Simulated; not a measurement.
# CdSe (F-43m): Se_i (6-fold void), q = 0

Wanted: the geometry of Se_i (6-fold void) at charge 0 in CdSe (F-43m), and the states that it brings. We take a cell of 54 host atoms with 1 Se put in.

Program: an electronic-structure code. Level of theory: plane-wave PAW DFT, r2SCAN and PBEsol; relaxation and single points of a defect supercell. Results are calculated unless marked as measured.

This is a report of a sequence of runs, with most program output left out.

## 1. The starting structure

The cell holds 55 atoms: 27 Cd and 28 Se. Its edges and angles: a = 13.012 Å, b = 13.012 Å, c = 13.012 Å, α = 60.0°, β = 60.0°, γ = 60.0°. It derives from CdSe (space group F-43m). Nearest the centre at fractional (0.708, 0.208, 0.875): Se55 at 0.00 Å, Cd37 at 2.54 Å, Se42 at 2.54 Å, Cd47 at 2.54 Å, Se38 at 2.54 Å, Cd43 at 2.54 Å, Se48 at 2.54 Å, Se20 at 3.98 Å.

Coordinates:

```xyz
55
Lattice="0.0000 9.2011 9.2011 9.2011 0.0000 9.2011 9.2011 9.2011 0.0000" Properties=species:S:1:pos:R:3 pbc="T T T"
Cd    0.0000    0.0000    0.0000
Se    1.5335    1.5335    1.5335
Cd    3.0670    3.0670    0.0000
Se    4.6006    4.6006    1.5335
Cd    6.1341    6.1341    0.0000
Se    7.6676    7.6676    1.5335
Cd    3.0670    0.0000    3.0670
Se    4.6006    1.5335    4.6006
Cd    6.1341    3.0670    3.0670
Se    7.6676    4.6006    4.6006
Cd    9.2011    6.1341    3.0670
Se   10.7347    7.6676    4.6006
Cd    6.1341    0.0000    6.1341
Se    7.6676    1.5335    7.6676
Cd    9.2011    3.0670    6.1341
Se   10.7347    4.6006    7.6676
Cd   12.2682    6.1341    6.1341
Se   13.8017    7.6676    7.6676
Cd    0.0000    3.0670    3.0670
Se    1.5335    4.6006    4.6006
Cd    3.0670    6.1341    3.0670
Se    4.6006    7.6676    4.6006
Cd    6.1341    9.2011    3.0670
Se    7.6676   10.7347    4.6006
Cd    3.0670    3.0670    6.1341
Se    4.6006    4.6006    7.6676
Cd    6.1341    6.1341    6.1341
Se    7.6676    7.6676    7.6676
Cd    9.2011    9.2011    6.1341
Se   10.7347   10.7347    7.6676
Cd    6.1341    3.0670    9.2011
Se    7.6676    4.6006   10.7347
Cd    9.2011    6.1341    9.2011
Se   10.7347    7.6676   10.7347
Cd   12.2682    9.2011    9.2011
Se   13.8017   10.7347   10.7347
Cd    0.0000    6.1341    6.1341
Se    1.5335    7.6676    7.6676
Cd    3.0670    9.2011    6.1341
Se    4.6006   10.7347    7.6676
Cd    6.1341   12.2682    6.1341
Se    7.6676   13.8017    7.6676
Cd    3.0670    6.1341    9.2011
Se    4.6006    7.6676   10.7347
Cd    6.1341    9.2011    9.2011
Se    7.6676   10.7347   10.7347
Cd    9.2011   12.2682    9.2011
Se   10.7347   13.8017   10.7347
Cd    6.1341    6.1341   12.2682
Se    7.6676    7.6676   13.8017
Cd    9.2011    9.2011   12.2682
Se   10.7347   10.7347   13.8017
Cd   12.2682   12.2682   12.2682
Se   13.8017   13.8017   13.8017
Se    9.9679   14.5685    8.4344
```

Screening for the image-charge correction: ε∞ = 8.42, ε0 = 12.20, computed on the host (DFPT, PBEsol, on the r2SCAN cell), and a cell off the functional's own equilibrium shifts the ionic part.

The cell's shortest repeat is 13.0 Å.

## 2. Relaxation, r2SCAN

Random displacements of about 0.05 Å break the site symmetry at the start, so that the relaxation can reach a distorted minimum if there is one. Forces are taken at one point at (¼, ¼, ¼).

Input file q0.relax/input.yaml:

```yaml
crystal:
  lattice:
    - [0.0, 3.0670449, 3.0670449]
    - [3.0670449, 0.0, 3.0670449]
    - [3.0670449, 3.0670449, 0.0]
  atoms:
    - { symbol: Cd, position: [0.0, 0.0, 0.0] }
    - { symbol: Se, position: [0.25, 0.25, 0.25] }
  supercell: [3, 3, 3]
  defects:
    - { interstitial: { symbol: Se, position: [0.708333, 0.208333, 0.875] } }
basis:
  ecutwfc: 500
  xc_grid: 2
hamiltonian:
  xc: r2scan
kpoints:
  mp_grid: { grid: [1, 1, 1], shift: [0.25, 0.25, 0.25] }
scf:
  occupations: { method: fixed }
  max_iter: 100
output:
  forces: true
  charged_corrections: { epsilon: 8.42, static_epsilon: 12.2 }
relax:
  f_tol: 0.02
  max_steps: 80
  random_displacement: { amplitude: 0.05, seed: 473 }
checkpoint:
  write: "../q0.relax.run"
  compress: false
  write_wavefunctions: true
  write_every: 100000
```

Started as:

```console
dft run input.yaml --threads 10 --pin off --max-ram 37683MiB --backend cuda --events-out ev --progress --plain --runs-dir out
```

Elapsed: 19 s, on 1 × NVIDIA H100 80GB HBM3 with 10 threads of AMD EPYC 7R13 (Zen 3), shared host; peak memory 2.9 GiB; 36 s of CPU time.

Step by step:

```csv
step,energy less that of the first step (eV),largest force component (eV/Å)
1,0.0000,3.1095
2,-2.1636,1.4491
3,-2.7885,0.7918
4,-3.2370,0.6728
5,-3.5526,0.4831
6,-3.7016,0.3417
7,-3.7769,0.3221
8,-3.8273,0.2383
9,-3.8634,0.1700
10,-3.8959,0.0575
11,-3.9010,0.0203
12,-3.9011,0.0155
```

The atoms that moved most (Å, from the sites as typed, ahead of the random displacement, the mean shift of all atoms taken out):

```csv
atom,dx,dy,dz,length
Se55,0.370,1.380,0.121,1.434
Se38,-0.398,0.815,-0.865,1.253
Cd43,0.375,-0.184,0.168,0.450
Cd39,0.370,0.112,-0.129,0.408
Se22,0.090,-0.107,-0.030,0.143
Se26,0.091,-0.088,-0.049,0.136
Cd37,-0.084,-0.095,-0.046,0.135
Cd27,0.113,-0.056,0.000,0.126
```

The largest force component ends at 0.0155 eV/Å, within the tolerance of 0.02 eV/Å. The energy fell by 3.90 eV, counted from the randomly displaced start.

Neighbours of Se55 at the end:

```csv
atom,distance (Å)
Se38,2.466
Cd43,2.572
Cd1,2.834
Cd37,2.842
Se48,3.146
Se6,3.645
Se42,3.659
Cd47,3.900
Cd11,3.916
```

## 3. Levels and charges at this geometry

Defect states can disperse in a cell of this size, so the energy is taken again at a 2×2×2 shifted mesh, on the relaxed structure. This run also reports how far each state near the gap is spread.

The sampling is now a 2×2×2 shifted mesh.

Input file q0.point/input.yaml:

```yaml
crystal:
  checkpoint: "../q0.relax.run"
  host: checkpoint
basis:
  ecutwfc: 500
  xc_grid: 2
hamiltonian:
  xc: r2scan
kpoints:
  mp_grid: { grid: [2, 2, 2], shift: [0.5, 0.5, 0.5] }
scf:
  occupations: { method: fermi_dirac, width: 0.01 }
  max_iter: 100
output:
  forces: true
  eigenvalues: true
  charged_corrections:
    epsilon: 8.42
    static_epsilon: 12.2
    defect_position: [0.708333, 0.208333, 0.875]
  eigenstates: { localisation: true }
  populations: true
  band_densities: [{ bands: [v1, v1] }, { bands: [c1, c1] }]
  write_density: true
  write_potential: true
  volumetric_format: npy
  elf: true
checkpoint:
  read: "../q0.relax.run"
  write: "../q0.point.run"
  compress: false
  write_wavefunctions: false
  write_every: 100000
```

It took 13 s on 1 × NVIDIA H100 80GB HBM3 with 10 threads; peak memory 4 GiB.

Under r2SCAN at a 2×2×2 shifted mesh the largest force component on this structure is 0.27 eV/Å, so it isn't at rest in these settings.

From eigenstates.tsv, first k-point; energies on the run's zero. The participation number counts the atoms that a state is spread over, of 55; bands count from 0.

```csv
spin,band,energy (eV),occupation,participation,largest share on,share
both,488,6.555,2.00,34.3,Se10,0.05
both,489,6.605,2.00,39.0,Se36,0.04
both,490,6.880,2.00,35.1,Se8,0.05
both,491,6.936,2.00,38.4,Se36,0.04
both,492,7.049,2.00,8.1,Se38,0.23
both,493,7.341,2.00,5.0,Se55,0.31
both,494,8.613,0.00,52.8,Cd3,0.02
both,495,9.723,0.00,45.6,Cd45,0.03
both,496,9.945,0.00,40.9,Cd27,0.06
both,497,10.021,0.00,36.9,Se38,0.05
both,498,10.070,0.00,37.5,Cd35,0.06
```

Under r2SCAN at the first k-point of a 2×2×2 shifted mesh, the highest filled state is spread over 5 of 55 atoms, and the lowest empty one, 1.27 eV above it, is spread over 53 of 55 atoms.

Löwdin populations of the atoms near the centre, and their excess over far atoms of the same element, which can also hold differences between inequivalent host sites (the log counts sites from 0):

```csv
atom,distance from the centre (Å),electrons,excess
Se55,1.44,16.653,-0.431
Cd47,2.54,18.732,-0.001
Cd37,2.58,18.711,-0.023
Se48,2.59,17.058,-0.026
Se42,2.66,17.069,-0.014
Cd43,2.90,18.736,0.003
Se38,3.54,16.654,-0.430
Cd11,3.96,18.732,-0.001
```

Smooth density of the highest filled band in the bc plane at fractional x = 0.708, through the centre, with atoms of Se and Cd within 0.45 Å of it.

Ten even steps from '0' (0.00 Å⁻³) to '9' (0.20 Å⁻³), each cell a mean:
```
0001389730000000000000000000000000000
0000136741000000000000000000000000000
0000001221000000000000000000000000000
0000000000000000000000000000000000000
0011000000000000000000000000000000000
0000000000000000000000000000000000000
0000000000000000000000000000000000000
0000000000000000000000000000000000000
0000000000000000000000000000000000000
0000000000000000000000000000000000000
0000000000000000000000000000000000000
0000000000000000000000000000000000000
0000000000000000000000000000000000000
0000000000000000000000000000000000000
0000000000000000000000000000000000000
0000000000000000000000000000000000000
0000000000000000000000000000000000000
0000000000000000000000000000000000000
0000000000000000000000000000000002332
4100000000000000000000000000000002588
7300000000000000000000000000000000268
3200000000000000000000000000011000012
0000000000000000000000000000001000000
0001354200000000000000000000000000000
```
Columns run along b (13.0 Å), rows up along c (13.0 Å). Atoms in or near the plane, at fractional coordinates: Se at (0.09, 0.42), Se at (0.42, 0.09), Cd at (0.33, 0.67), Se at (0.42, 0.74), Cd at (0.67, 0.32), Se at (0.75, 0.41), Cd at (0.67, 0.66), Se at (0.75, 0.74).

Smooth density of the lowest empty band in the bc plane at fractional x = 0.708, through the centre, with atoms of Se and Cd within 0.45 Å of it.

Ten even steps from '0' (0.01 × 1e-2 Å⁻³) to '9' (1.33 × 1e-2 Å⁻³), each cell a mean:
```
0010133210001111000000000001000000000
0010000122211111110000010001100000010
0000000122210000000000000000000000000
0000000011110000000000000000000000000
1233200001100134420000000244320000000
0244431001110135552001110145442001110
0013442001110013442001221013554100110
0000121000000000110001101100122100000
0000000001000011000002211111000000100
0000000000110011100001221112100000010
0000000000000000000000111111100000000
0111000000000011000000000000000000000
0244310000000134320000000124420000100
0144442001100034442000100035453001111
1012442101111002443100111002443100111
1100011000000000011000000000011000111
0000000000100011000000101001000011110
0000000000110011100000110001111112210
1100000000000000000000000000000112210
5631000000000011100000000011000000112
7962000000000134420000000134310000002
3420000000000024443000000024442000001
0000365200000002443100010002342000111
0001599510001100011000000000111000000
```
Columns run along b (13.0 Å), rows up along c (13.0 Å). Atoms in or near the plane, at fractional coordinates: Se at (0.09, 0.42), Se at (0.42, 0.09), Cd at (0.33, 0.67), Se at (0.42, 0.74), Cd at (0.67, 0.32), Se at (0.75, 0.41), Cd at (0.67, 0.66), Se at (0.75, 0.74).

ELF in the bc plane at fractional x = 0.708, through the centre, with atoms of Se and Cd within 0.45 Å of it. It is the smooth field of the valence electrons, not physical close to the nuclei.

Ten even steps from '0' (0.01) to '9' (0.84), each cell a mean:
```
6423899998324542235531356642356641356
4421489998522332111111124442111211124
2221125775212222110000122222210000012
7887521111125888753100146788763100135
8999985200137999998410147998998520136
7986798511125897689731125897679841113
3698899622332489889841232379889951232
4248999623565336899842465325899952356
6422566522467532366631367642356641246
4321112111134431111211134442111211123
2233210000122222210000122222210000012
7889863100147888864100146888764100025
8988898510147998998520147998898621124
5887689731125897689841125897679841122
2379889831332379889941232379889961233
4326899832455425889842455425899862245
3321356531356532256531357642245421123
3211111111123332111111124442110013564
9753100000123333320000122222110037899
9986200000257899875100146787752038999
9876310000147998898620147999997313799
7765444321124897679851125897689831246
2345678862122368889951222479889951222
4225889995234324788842355325899851355
```
Columns run along b (13.0 Å), rows up along c (13.0 Å). Atoms in or near the plane, at fractional coordinates: Se at (0.09, 0.42), Se at (0.42, 0.09), Cd at (0.33, 0.67), Se at (0.42, 0.74), Cd at (0.67, 0.32), Se at (0.75, 0.41), Cd at (0.67, 0.66), Se at (0.75, 0.74).

## 4. Single point on the relaxed structure, PBEsol

PBEsol on the same structure is run to see how far the result rests on the functional, though not on the errors that semilocal functionals share. This run also reports how far each state near the gap is spread.

q0.pbesol/input.yaml, as its differences from q0.point/input.yaml of step 3:

```diff
@@ -4,6 +4,6 @@
 basis:
-  ecutwfc: 500
+  ecutwfc: 420
   xc_grid: 2
 hamiltonian:
-  xc: r2scan
+  xc: pbesol
 kpoints:
@@ -26,6 +26,4 @@
   volumetric_format: npy
-  elf: true
 checkpoint:
-  read: "../q0.relax.run"
-  write: "../q0.point.run"
+  write: "../q0.pbesol.run"
   compress: false
```

It took 10 s on 1 × NVIDIA H100 80GB HBM3 with 10 threads; peak memory 3.3 GiB.

Under PBEsol at a 2×2×2 shifted mesh the largest force component on this structure is 0.11 eV/Å, so it isn't at rest in these settings.

Under PBEsol at the first k-point of a 2×2×2 shifted mesh, the highest filled state is spread over 5 of 55 atoms, and the lowest empty one, 0.79 eV above it, is spread over 53 of 55 atoms.

Smooth density of the highest filled band in the bc plane at fractional x = 0.708, through the centre, with atoms of Se and Cd within 0.45 Å of it.

Values in Å⁻³, 13 rows by 16 columns, each cell a mean:
```
0.00 0.02 0.14 0.11 0.01 0.00 0.00 0.00 0.00 0.00 0.00 0.00 0.00 0.00 0.00 0.00
0.00 0.00 0.02 0.04 0.01 0.00 0.00 0.00 0.00 0.00 0.00 0.00 0.00 0.00 0.00 0.00
0.01 0.02 0.01 0.00 0.00 0.00 0.00 0.00 0.00 0.00 0.00 0.00 0.00 0.00 0.00 0.00
0.00 0.00 0.00 0.00 0.00 0.00 0.00 0.00 0.00 0.00 0.00 0.00 0.00 0.00 0.00 0.00
0.00 0.00 0.00 0.00 0.00 0.00 0.00 0.00 0.00 0.00 0.00 0.00 0.00 0.00 0.00 0.00
0.00 0.00 0.00 0.00 0.00 0.00 0.00 0.00 0.00 0.00 0.00 0.00 0.00 0.00 0.00 0.00
0.00 0.00 0.00 0.00 0.00 0.00 0.00 0.00 0.00 0.00 0.00 0.00 0.00 0.00 0.00 0.00
0.00 0.00 0.00 0.00 0.00 0.00 0.00 0.00 0.00 0.00 0.00 0.00 0.00 0.00 0.00 0.00
0.00 0.00 0.00 0.00 0.00 0.00 0.00 0.00 0.00 0.00 0.00 0.00 0.00 0.00 0.00 0.00
0.00 0.00 0.00 0.00 0.00 0.00 0.00 0.00 0.00 0.00 0.00 0.00 0.00 0.00 0.02 0.01
0.05 0.00 0.00 0.00 0.00 0.00 0.00 0.00 0.00 0.00 0.00 0.00 0.00 0.00 0.05 0.15
0.06 0.00 0.00 0.00 0.00 0.00 0.00 0.00 0.00 0.00 0.00 0.00 0.01 0.01 0.01 0.07
0.00 0.02 0.06 0.02 0.00 0.00 0.00 0.00 0.00 0.00 0.00 0.00 0.00 0.01 0.00 0.00
```
Columns run along b (13.0 Å), rows up along c (13.0 Å). Atoms in or near the plane, at fractional coordinates: Se at (0.09, 0.42), Se at (0.42, 0.09), Cd at (0.33, 0.67), Se at (0.42, 0.74), Cd at (0.67, 0.32), Se at (0.75, 0.41), Cd at (0.67, 0.66), Se at (0.75, 0.74).

## 5. Results

| Property | Result |
| --- | --- |
| charge | 0 |
| total moment | none, the run has no spin polarisation |
| energy gained in the first finished relaxation of this state as set up | 3.90 eV, from the start as set up |
| largest displacement from the places given at the start (r2SCAN) | 1.43 Å |
| neighbours of Se55 (r2SCAN) | Se 2.47, Cd 2.57, Cd 2.83, Cd 2.84, Se 3.15, Se 3.65, Se 3.66 Å |
| highest filled state at the first k-point (r2SCAN, 2×2×2 shifted mesh) | spread over 5 of 55 atoms |
| lowest empty state at the first k-point (r2SCAN, 2×2×2 shifted mesh) | 1.27 eV above it, spread over 53 of 55 atoms |
| highest filled state at the first k-point (PBEsol, 2×2×2 shifted mesh) | spread over 5 of 55 atoms |
| lowest empty state at the first k-point (PBEsol, 2×2×2 shifted mesh) | 0.79 eV above it, spread over 53 of 55 atoms |

What this shows: At charge 0 the cell relaxes by 3.90 eV from its start (a figure that depends in part on that start) in its first finished relaxation; after the last one (r2SCAN) atoms stand up to 1.43 Å from the places given at the start; at the first k-point (r2SCAN, 2×2×2 shifted mesh) the highest filled state is spread over 5 of 55 atoms and the lowest empty one lies 1.27 eV above it. The energy fell by 3.901 eV from the randomly displaced start; against the sites as typed, Se55 ends farthest off, by 1.43 Å, once the mean shift is taken out. Se55 ends 1.44 Å from where it was put, so the defect's name tells the start alone. Under r2SCAN at a 2×2×2 shifted mesh the largest force component on this structure is 0.27 eV/Å, so it isn't at rest in these settings. Limits (r2SCAN results): r2SCAN makes the gap too small and tends to spread out bound carriers; spin–orbit coupling, which can matter with heavy atoms, is left out; force components of up to 0.27 eV/Å remain in a run at the final settings.

[Logs are printed without paths, hosts, clocks, repeated set-up lines and the standing remarks that a program may print on its own settings, such as how far it seeks lower states.]

[Hosts, paths, dates, database ids (printed as entryN), source tags and the programs' standing remarks are cut or masked in the printed files.]

[A defect's name tells the site on which it was built; relaxed atoms can leave that site.]

[For some hosts the program warned that the k-mesh of the response run may be too coarse for force constants and the static dielectric constant; such warnings are not shown here.]
